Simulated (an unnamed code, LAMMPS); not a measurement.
# Liquid K(F,Br) at 1400 K (108 atoms): cheaper and dearer calculations compared, part 2 of 4

One fixed geometry of liquid K(F,Br) at 1400 K (108 atoms) is solved on a ladder of settings. A setting counts as converged where the r.m.s. difference of forces stays under 1 % of the r.m.s. force.

unnamed code; Kohn-Sham DFT, PBE, PAW (set soft_2), plane waves.

The cell: 54 K, 38 F and 16 Br. The starting topology of bonds comes from the classical model. The ion parameters were fitted for water, not for melts. Only the Γ point is sampled, in a cell whose shortest periodic width is 16 Å.

So far. Step 4 (Functional revPBE): Forces differ from the reference by 39 meV/Å r.m.s., 13 % of their size; the pressure by +0.83 GPa and the gap by +0.14 eV.

### Step 5. Spin polarised

Spin is switched on, but no starting moments are typed.

This step: Kohn-Sham DFT, PBE, PAW (set soft_2), plane waves (unnamed code).

File input.yaml:

```yaml
crystal:
  lattice:
    - [15.7697, 0.0, 0.0]
    - [0.0, 15.7697, 0.0]
    - [0.0, 0.0, 15.7697]
  atoms:
    [... the 108 atom lines of step 3 ...]
kpoints:
  mp_grid: { grid: [1, 1, 1] }
hamiltonian:
  xc: pbe
scf:
  occupations: { method: fermi_dirac, width: 0.121 }
  lower_state_search: "off"
output:
  forces: true
  stress: true
  populations: true
  dos:
    method: { smearing: { sigma: 0.08 } }
    de: 0.1
    projected: { site_lists: { Br: [Br], F: [F], K: [K] } }
  eigenvalues: true
magnetization:
  spin_polarized: true
```

Started as:

```bash
$ dft run input.yaml --threads 8 --pin off --max-ram 15872MiB --backend cpu --events-out ev --progress --plain --runs-dir out
```

Numbers of over 12 decimals in the logs are rounded to 6 here.

The program printed:

```text
[...]
Crystal: 108 atoms, lattice volume = 3921.663 Å³
Basis set: ecut = 420 eV, 76813 PW (Γ), exchange–correlation on 216×216×216 points (8 copies of the dense FFT grid, shifted against one another)
Bands: 547, of which v1, the nominal top of the filled ones, is band 432 counted from 1 (431 counted from 0)
Symmetry: 1 space group operations
[...]
k-points: 1
[...]
SCF iter   1: F=—  HF=-158705.529257 eV  |F-HF|=—  |Δ(HF+E_count)|=         —  Δρ=1.22e-1 (↑1.22e-1 ↓1.22e-1)  dr2=4.56e3  dr2_m=0.00e0  M=0.000 μB ∫|m|=0.000 μB  β_m=0.30  ethr=3.10e-3  ⟨swp⟩=14.0  Hψ=3554  notcnv=0
[...]
spin=Collinear: Kerker preconditioning applied to the charge; magnetization (m = ρ↑ − ρ↓) channel mixes plain (no charge-response kernel on spin).
SCF iter   2: F=—  HF=-158474.731318 eV  |F-HF|=—  |Δ(HF+E_count)|=    2.31e2  Δρ=3.78e-2 (↑3.78e-2 ↓3.78e-2)  dr2=1.70e2  dr2_m=0.00e0  M=0.000 μB ∫|m|=0.000 μB  β_m=0.28  ethr=3.10e-3  ⟨swp⟩=8.0  Hψ=2502  notcnv=0
[...]
spin=Collinear: Resta preconditioning applied to the charge; magnetization (m = ρ↑ − ρ↓) channel mixes plain (no charge-response kernel on spin).
SCF iter   3: F=—  HF=-158434.539783 eV  |F-HF|=—  |Δ(HF+E_count)|=    4.02e1  Δρ=1.90e-2 (↑1.90e-2 ↓1.90e-2)  dr2=5.69e1  dr2_m=0.00e0  M=0.000 μB ∫|m|=0.000 μB  β_m=0.45  ethr=3.10e-3  ⟨swp⟩=4.0  Hψ=1240  notcnv=0  defer=84
SCF iter   4: F=—  HF=-158418.423906 eV  |F-HF|=—  |Δ(HF+E_count)|=    1.61e1  Δρ=4.96e-3 (↑4.96e-3 ↓4.96e-3)  dr2=5.70e0  dr2_m=0.00e0  M=0.000 μB ∫|m|=0.000 μB  β_m=0.62  ethr=3.10e-3  ⟨swp⟩=5.0  Hψ=1231  notcnv=0  defer=88
[...]
SCF iter  15: F=—  HF=-158418.283229 eV  |F-HF|=—  |Δ(HF+E_count)|=   1.59e-6  Δρ=3.06e-6 (↑3.06e-6 ↓3.06e-6)  dr2=1.04e-6  dr2_m=0.00e0  M=0.000 μB ∫|m|=0.000 μB  β_m=0.63  ethr=3.08e-10  ⟨swp⟩=3.0  Hψ=841  notcnv=0  defer=86
SCF iter  16: F=-158418.283229 eV  HF=-158418.283229 eV  |F-HF|=7.28e-8  |Δ(HF+E_count)|=   1.34e-7  Δρ=6.47e-7 (↑6.47e-7 ↓6.47e-7)  dr2=6.71e-8  dr2_m=0.00e0  M=0.000 μB ∫|m|=0.000 μB  ethr=1.16e-11  ⟨swp⟩=17.0  Hψ=3052  notcnv=0
SCF 1 converged in 16 iterations: F = -158418.283229 eV  dr2 = 6.71e-8
[...]
SCF converged after 16 iterations
Magnetization: 0.0000 μB (432.0000 up, 432.0000 down)
Absolute magnetization: 0.0000 μB (∫|ρ↑−ρ↓|)
[...]
Per-site moments (μB) at R_I (Å): [(0.0, 1.173778), (0.0, 1.261176), (0.0, 1.080045), (0.0, 1.320686), (0.0, 0.991579), (0.0, 1.096886), (0.0, 1.048230), (0.0, 1.125582), [...]
Free energy (F): -158418.283229 eV
[...]
Internal energy: -158418.282812 eV  (E = F + TS)
E sigma→0 (E₀):  -158418.283021 eV
Entropy (-TS):   -0.000417 eV (-0.004 meV/atom)
Fermi energy:    1.704708 eV
[...]
Σ components = -158418.283229   (vs F -158418.283229, Δ=0.00e0)
--- Forces (eV/Å), atoms counted from 1 ---
  atom   1  K      0.59998432     0.12305843     0.09024814
  atom   2  K      0.53488868     0.27835013    -0.23193515
  atom   3  K     -0.36400204    -0.11948075    -0.08499271
  atom   4  K     -0.18375450    -0.29716059    -0.08140630
[...]
atom 108  Br    -0.22374464     0.39812111    -0.16273007
  max |Σ_I F_I| component: 6.57e-5 eV/Å
--- Stress (GPa, compression-positive) ---
       -1.507642       0.023803       0.015536
        0.023803      -1.267726       0.028833
        0.015536       0.028833      -1.365167
  P = ⅓ Tr σ = -1.3802 GPa (-13.802 kbar)
--- Band table (eV) ---
[...]
--- Löwdin populations: 108 sites ---
  site symbol       q [e]    m [muB]
     0      K      8.1818     0.0000
     1      K      8.1626     0.0000
     2      K      8.1815     0.0000
[...]
107     Br      7.6948     0.0000
  spilling = 0.004903 (of n_electrons = 864.000000)
```

It took 70 s on 8 threads of Intel Xeon Platinum 8259CL at 2.50GHz (Skylake/Cascade Lake), shared host; peak memory 8.8 GiB.

The program notes that spin was on with no starting moments.

Keys that differ from the reference: magnetization.spin_polarized = true and scf.lower_state_search = "off".

Forces differ from the reference by 0.006 meV/Å r.m.s., 0.002 % of their size. It took 70 s and 16 cycles; the reference's time can't be set against it, since the two runs asked for unlike analyses. The run ended on the unpolarised solution; from a start without moments that doesn't show that none is preferred.

Read from the output:

```
free energy                                      : -158418.2832 eV
free energy per atom                             : -1466.8360 eV/atom
SCF cycles                                       : 16
pressure                                         : -1.38 GPa
r.m.s. force component                           : 0.3005 eV/Å
longest force                                    : 1.118 eV/Å
Fermi energy                                     : 1.705 eV
gap (highest filled to lowest empty level) : 2.402 eV
spilling of the projection                       : 0.004903
```

Length of the force by element:

| element | coordination | atoms | mean length of the force (eV/Å) | spread | least | most |
| --- | --- | --- | --- | --- | --- | --- |
| Br | all | 16 | 0.422 | 0.191 | 0.156 | 0.807 |
| F | all | 38 | 0.494 | 0.203 | 0.174 | 1.05 |
| K | all | 54 | 0.476 | 0.226 | 0.0519 | 1.12 |

Löwdin charges by element (they lack the spilled electrons, 0.039 e an atom on average):

| element | coordination | atoms | mean charge (e) | spread | least | most |
| --- | --- | --- | --- | --- | --- | --- |
| Br | all | 16 | -0.678 | 0.0121 | -0.700 | -0.656 |
| F | all | 38 | -0.792 | 0.0036 | -0.803 | -0.784 |
| K | all | 54 | 0.837 | 0.0266 | 0.772 | 0.880 |

States in the cell by windows of 1 eV, zero at the Fermi level; the larger projections on atomic orbitals stand beside the total:

| from (eV) | to (eV) | total up | total down | F p | Br p | K s | K p |
| --- | --- | --- | --- | --- | --- | --- | --- |
| -14 | -13 | 80.0 | 80.0 | 0.5 | 0.2 | 0.6 | 149.3 |
| -13 | -12 | 16.6 | 16.6 | 0.2 | 0.0 | 0.1 | 32.3 |
| -12 | -5 | 0.0 | 0.0 | 0.0 | 0.0 | 0.0 | 0.0 |
| -5 | -4 | 3.9 | 3.9 | 7.5 | 0.1 | 0.2 | 0.1 |
| -4 | -3 | 64.6 | 64.6 | 102.3 | 21.8 | 2.8 | 0.6 |
| -3 | -2 | 76.8 | 76.8 | 95.1 | 53.8 | 2.3 | 0.6 |
| -2 | -1 | 16.6 | 16.6 | 16.0 | 16.3 | 0.5 | 0.1 |
| -1 | 1 | 0.0 | 0.0 | 0.0 | 0.0 | 0.0 | 0.0 |
| 1 | 2 | 3.0 | 3.0 | 0.1 | 0.2 | 4.9 | 0.0 |
| 2 | 3 | 11.6 | 11.6 | 0.5 | 0.7 | 17.6 | 0.2 |
| 3 | 4 | 20.7 | 20.7 | 0.8 | 0.8 | 23.6 | 0.2 |
| 4 | 5 | 42.1 | 42.1 | 0.9 | 0.6 | 23.4 | 0.1 |

The curve was stored every 0.100 eV, coarse against its broadening of 0.08 eV, so these counts are rough.

Between -26 and -14 eV lie 239 more states.

The stored curve holds about 756 of the 864 electrons; the rest, give or take the few that broadening carries across the Fermi level, lie in deeper levels below its range.

The levels nearest the highest filled one (over half full), pooled over k-points and spins:

| level less the highest filled one (eV) | occupation |
| --- | --- |
| -0.156 | 1 |
| -0.156 | 1 |
| -0.113 | 1 |
| -0.113 | 1 |
| 0 | 1 |
| 0 | 1 |
| 2.40 | 0 |
| 2.40 | 0 |
| 2.98 | 0 |
| 2.98 | 0 |
| 3.11 | 0 |
| 3.11 | 0 |

### Step 6. Functional BLYP

BLYP pairs Becke exchange with LYP correlation, a common choice for molecules and liquids; it tends to underbind solids.

This step: Kohn-Sham DFT, BLYP, PAW (set soft_2), plane waves (unnamed code).

Changes to input.yaml since step 5:

```diff
@@ -10,6 +10,5 @@
 hamiltonian:
-  xc: pbe
+  xc: blyp
 scf:
   occupations: { method: fermi_dirac, width: 0.121 }
-  lower_state_search: "off"
 output:
@@ -23,3 +22 @@
   eigenvalues: true
-magnetization:
-  spin_polarized: true
```

The program printed:

```text
[...]
Crystal: 108 atoms, lattice volume = 3921.663 Å³
Basis set: ecut = 420 eV, 76813 PW (Γ), exchange–correlation on 216×216×216 points (8 copies of the dense FFT grid, shifted against one another)
Bands: 547, of which v1, the nominal top of the filled ones, is band 432 counted from 1 (431 counted from 0)
Symmetry: 1 space group operations
[...]
k-points: 1
[...]
SCF iter   1: F=—  HF=-159017.952994 eV  |F-HF|=—  |Δ(HF+E_count)|=         —  Δρ=4.90e-3  dr2=5.23e-1  ethr=1.77e-3  ⟨swp⟩=10.0  Hψ=2648  notcnv=0  defer=26
[...]
SCF iter   9: F=—  HF=-159017.822137 eV  |F-HF|=—  |Δ(HF+E_count)|=   9.17e-7  Δρ=3.20e-6  dr2=4.07e-7  ethr=3.21e-10  ⟨swp⟩=2.0  Hψ=840  notcnv=0  defer=81
SCF iter  10: F=-159017.822137 eV  HF=-159017.822137 eV  |F-HF|=6.49e-8  |Δ(HF+E_count)|=   6.35e-7  Δρ=8.21e-7  dr2=3.87e-8  ethr=1.16e-11  ⟨swp⟩=17.0  Hψ=3002  notcnv=0
SCF 1 converged in 10 iterations: F = -159017.822137 eV  dr2 = 3.87e-8
[...]
SCF converged after 10 iterations
Free energy (F): -159017.822137 eV
[...]
Internal energy: -159017.821784 eV  (E = F + TS)
E sigma→0 (E₀):  -159017.821961 eV
Entropy (-TS):   -0.000353 eV (-0.003 meV/atom)
Fermi energy:    1.893182 eV
[...]
Σ components = -159017.822137   (vs F -159017.822137, Δ=0.00e0)
--- Forces (eV/Å), atoms counted from 1 ---
  atom   1  K      0.59395458     0.11166258     0.10256483
  atom   2  K      0.54297297     0.28004649    -0.24661572
  atom   3  K     -0.37847081    -0.12418845    -0.08724727
  atom   4  K     -0.21837069    -0.26661892    -0.07544373
[...]
atom 108  Br    -0.25621146     0.46738548    -0.14903227
  max |Σ_I F_I| component: 1.62e-4 eV/Å
--- Stress (GPa, compression-positive) ---
       -1.104522       0.018972       0.007228
        0.018972      -0.886128       0.036311
        0.007228       0.036311      -0.967698
  P = ⅓ Tr σ = -0.9861 GPa (-9.861 kbar)
--- Band table (eV) ---
[...]
--- Löwdin populations: 108 sites ---
  site symbol       q [e]
     0      K      8.1827
     1      K      8.1639
     2      K      8.1816
[...]
107     Br      7.6922
  spilling = 0.004921 (of n_electrons = 864.000000)
```

Wall time 37 s (8 threads); peak memory 5.4 GiB.

Forces differ from the reference by 20 meV/Å r.m.s., 6.7 % of their size; the pressure by +0.39 GPa and the gap by +0.10 eV.

### Step 7. Cutoff 200 eV

The basis is cut, and this run measures the price in accuracy. It goes from 420 to 200 eV.

This step: Kohn-Sham DFT, PBE, PAW (set soft_2), plane waves (unnamed code).

Changes to input.yaml since step 6:

```diff
@@ -10,3 +10,3 @@
 hamiltonian:
-  xc: blyp
+  xc: pbe
 scf:
@@ -16,3 +16,3 @@
   stress: true
-  populations: true
+  populations: intrinsic
   dos:
@@ -22 +22,3 @@
   eigenvalues: true
+basis:
+  ecutwfc: "200 eV"
```

The program printed:

```text
Warning: basis.ecutwfc = 200 eV is below the records' recommended 420 eV, and the density's cutoff is lower with it unless basis.ecutrho_ratio is high enough to keep the records' density cutoff: compare with a run at a higher cutoff
[...]
Crystal: 108 atoms, lattice volume = 3921.663 Å³
Basis set: ecut = 200 eV, 25269 PW (Γ), exchange–correlation on 150×150×150 points (8 copies of the dense FFT grid, shifted against one another)
Bands: 547, of which v1, the nominal top of the filled ones, is band 432 counted from 1 (431 counted from 0)
Symmetry: 1 space group operations
[...]
k-points: 1
[...]
SCF iter   1: F=—  HF=-158003.706706 eV  |F-HF|=—  |Δ(HF+E_count)|=         —  Δρ=1.02e-1  dr2=1.60e2  ethr=1.77e-3  ⟨swp⟩=8.0  Hψ=2369  notcnv=0  defer=37
[...]
SCF iter  11: F=-157953.676225 eV  HF=-157953.676225 eV  |F-HF|=3.52e-9  |Δ(HF+E_count)|=   3.96e-8  Δρ=3.88e-7  dr2=4.96e-9  ethr=1.16e-11  ⟨swp⟩=2.0  Hψ=1385  notcnv=0
SCF 1 converged in 11 iterations: F = -157953.676225 eV  dr2 = 4.96e-9
[...]
SCF converged after 11 iterations
Free energy (F): -157953.676225 eV
[...]
Internal energy: -157953.675937 eV  (E = F + TS)
E sigma→0 (E₀):  -157953.676081 eV
Entropy (-TS):   -0.000288 eV (-0.003 meV/atom)
Fermi energy:    1.630789 eV
[...]
--- Forces (eV/Å), atoms counted from 1 ---
  atom   1  K      0.53965359     0.10062774     0.08867827
  atom   2  K      0.58837022     0.28933025    -0.31018206
  atom   3  K     -0.33550818    -0.18161308    -0.07021839
  atom   4  K     -0.18073215    -0.29184398    -0.07668197
  atom   5  K     -0.22604454    -0.17040305     0.39790365
  atom   6  K      0.45288336     0.17622779    -0.10061080
  atom   7  K      0.37802873     0.15963851    -0.12087757
  atom   8  K     -0.14639975    -0.01375896     0.40588718
  atom   9  K      0.17989573     0.10202092     0.64825584
  atom  10  K     -0.22744964    -0.14193606     0.00543282
  atom  11  K      0.07516774     0.28156213    -0.22380236
  atom  12  K     -0.09009044    -0.01001260    -0.31021084
  atom  13  K      0.29290944     0.07339802     0.09027475
  atom  14  K     -0.10552133     0.05807284     0.16195339
[...]
atom 107  Br     0.36014801    -0.09980541    -0.41766261
  atom 108  Br    -0.21547973     0.42732047    -0.15682839
  max |Σ_I F_I| component: 1.17e-3 eV/Å
--- Stress (GPa, compression-positive) ---
       -1.439472      -0.020313      -0.028196
       -0.020313      -1.266161       0.061751
       -0.028196       0.061751      -1.364395
  P = ⅓ Tr σ = -1.3567 GPa (-13.567 kbar)
--- Band table (eV) ---
[...]
--- intrinsic populations: 108 sites ---
  site symbol       q [e]
     0      K      8.1706
     1      K      8.1531
     2      K      8.1663
[...]
107     Br      7.7614
  spilling = 0.000000 (of n_electrons = 864.000000)
```

It took 17 s on 8 threads; peak memory 2.2 GiB.

The program notes that the cutoff lies under the one recommended for these potentials.

Forces differ from the reference by 57 meV/Å r.m.s., 19 % of their size, far over a tolerance of 1 %; the energy by +4302 meV/atom, the pressure by +0.024 GPa and the gap by +0.14 eV. The setting is coarser than the default on purpose.

### Step 8. Dispersion D3(BJ)+ATM

Semilocal functionals miss long-range dispersion, so a term for it is added. Such a term doesn't depend on the density, so the levels stay.

This step: Kohn-Sham DFT, PBE+D3(BJ) with three-body term, PAW (set soft_2), plane waves (unnamed code).

input.yaml, the sections that differ from step 7:

```yaml
hamiltonian:
  xc: pbe
  dispersion: d3bjatm
output:
  forces: true
  stress: true
  populations: true
  dos:
    method: { smearing: { sigma: 0.1 } }
    de: 0.1
    projected: { site_lists: { Br: [Br], F: [F], K: [K] } }
  eigenvalues: true
# crystal, kpoints, scf: as in step 7
# basis: removed
```

The program printed:

```text
[...]
Crystal: 108 atoms, lattice volume = 3921.663 Å³
Basis set: ecut = 420 eV, 76813 PW (Γ), exchange–correlation on 216×216×216 points (8 copies of the dense FFT grid, shifted against one another)
Bands: 547, of which v1, the nominal top of the filled ones, is band 432 counted from 1 (431 counted from 0)
Symmetry: 1 space group operations
[...]
k-points: 1
[...]
SCF iter   1: F=—  HF=-158430.156957 eV  |F-HF|=—  |Δ(HF+E_count)|=         —  Δρ=1.20e-3  dr2=1.63e-1  ethr=1.77e-3  ⟨swp⟩=9.0  Hψ=2556  notcnv=0  defer=28
[...]
SCF iter   9: F=—  HF=-158430.130534 eV  |F-HF|=—  |Δ(HF+E_count)|=   5.49e-7  Δρ=4.04e-6  dr2=4.31e-7  ethr=7.31e-11  ⟨swp⟩=2.0  Hψ=845  notcnv=0  defer=49
SCF iter  10: F=-158430.130534 eV  HF=-158430.130534 eV  |F-HF|=8.99e-9  |Δ(HF+E_count)|=   7.90e-8  Δρ=5.05e-7  dr2=1.22e-8  ethr=1.16e-11  ⟨swp⟩=16.0  Hψ=3119  notcnv=0
SCF 1 converged in 10 iterations: F = -158430.130534 eV  dr2 = 1.22e-8
[...]
SCF converged after 10 iterations
Free energy (F): -158430.130534 eV
[...]
Internal energy: -158430.130116 eV  (E = F + TS)
E sigma→0 (E₀):  -158430.130325 eV
Entropy (-TS):   -0.000417 eV (-0.004 meV/atom)
Fermi energy:    1.704706 eV
[...]
Σ components = -158430.130534   (vs F -158430.130534, Δ=0.00e0)
--- Forces (eV/Å), atoms counted from 1 ---
  atom   1  K      0.58854641     0.11779585     0.09481329
  atom   2  K      0.53989294     0.27816576    -0.23666650
  atom   3  K     -0.36902623    -0.12339389    -0.08161279
  atom   4  K     -0.17701913    -0.29906926    -0.07809615
[...]
atom 108  Br    -0.21826403     0.40183574    -0.16065791
  max |Σ_I F_I| component: 1.93e-5 eV/Å
--- Stress (GPa, compression-positive) ---
       -1.975695       0.025232       0.008573
        0.025232      -1.743277       0.029936
        0.008573       0.029936      -1.838860
  P = ⅓ Tr σ = -1.8526 GPa (-18.526 kbar)
--- Band table (eV) ---
[...]
--- Löwdin populations: 108 sites ---
  site symbol       q [e]
     0      K      8.1818
     1      K      8.1626
     2      K      8.1815
[...]
107     Br      7.6948
  spilling = 0.004903 (of n_electrons = 864.000000)
```

Run time: 37 s. Hardware: 8 threads; peak memory 5.4 GiB; 4.6 min of CPU time.

Forces differ from the reference by 4.9 meV/Å r.m.s., 1.6 % of their size; the pressure by -0.47 GPa.

[end of part 2 of 4]

[Logs are printed without paths, hosts, clocks, repeated set-up lines and the standing remarks that a program may print on its own settings, such as how far it seeks lower states.]

[Hosts, paths, dates, database ids (printed as entryN), source tags and the programs' standing remarks are cut or masked in the printed files.]
